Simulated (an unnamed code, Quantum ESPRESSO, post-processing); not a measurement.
Computed results, one entry a study.

```xyz
13
Lattice="7.500 0.000 0.000 0.000 7.500 0.000 0.000 0.000 29.214" Properties=species:S:1:pos:R:3 subject="Al chain with one H atom in line: ballistic transmission" method="plane-wave DFT, PBE, GBRV ultrasoft pseudopotentials (and 3 further levels or steps)" program="Quantum ESPRESSO 7.5, the unnamed code and post-processing" settings_of_one_run="cutoff 34 Ry, smearing, Marzari-Vanderbilt smearing, smearing width 0.01 Ry, SCF threshold 1.00e-7 Ry, gbrv-pbe-1.5 potentials, 1×1×3 k-mesh, mpi ranks 2, pools 1, omp threads 1" notes="The geometry is as built, not relaxed, and the leads are short." conductance_from_t_at_the_fermi_level_a_cell="2.00 G₀" lead_channels_per_spin="2.00" the_same_conductance_by_dft="2.00 G₀"
Al    3.750    3.750    0.000
Al    3.750    3.750    2.400
Al    3.750    3.750    4.800
Al    3.750    3.750    7.200
Al    3.750    3.750    9.600
Al    3.750    3.750   12.000
H     3.750    3.750   13.407
Al    3.750    3.750   14.814
Al    3.750    3.750   17.214
Al    3.750    3.750   19.614
Al    3.750    3.750   22.014
Al    3.750    3.750   24.414
Al    3.750    3.750   26.814
```

Wall times in the study that this comes from, which may hold more runs than are used here (PBE, Al12H, 13 atoms), on shared hosts:

| program | run | k-mesh | cutoff | hardware | wall time |
| --- | --- | --- | --- | --- | --- |
| unnamed code | SCF and transmission | 1×1×4 | 420 eV | 2 threads of Arm Neoverse V2 | 39 s |

Each time is that of one step. Some steps read the files of earlier runs, which need not all be listed here.

[Logs are printed without paths, hosts, clocks, repeated set-up lines and the standing remarks that a program may print on its own settings, such as how far it seeks lower states.]

[Hosts, paths, dates, database ids (printed as entryN), source tags and the programs' standing remarks are cut or masked in the printed files.]

[Maps of the electrostatic potential energy from the unnamed code leave out the sawtooth potential of an applied field or a dipole correction, so their vacuum need not be flat; planar profiles and work functions include it.]
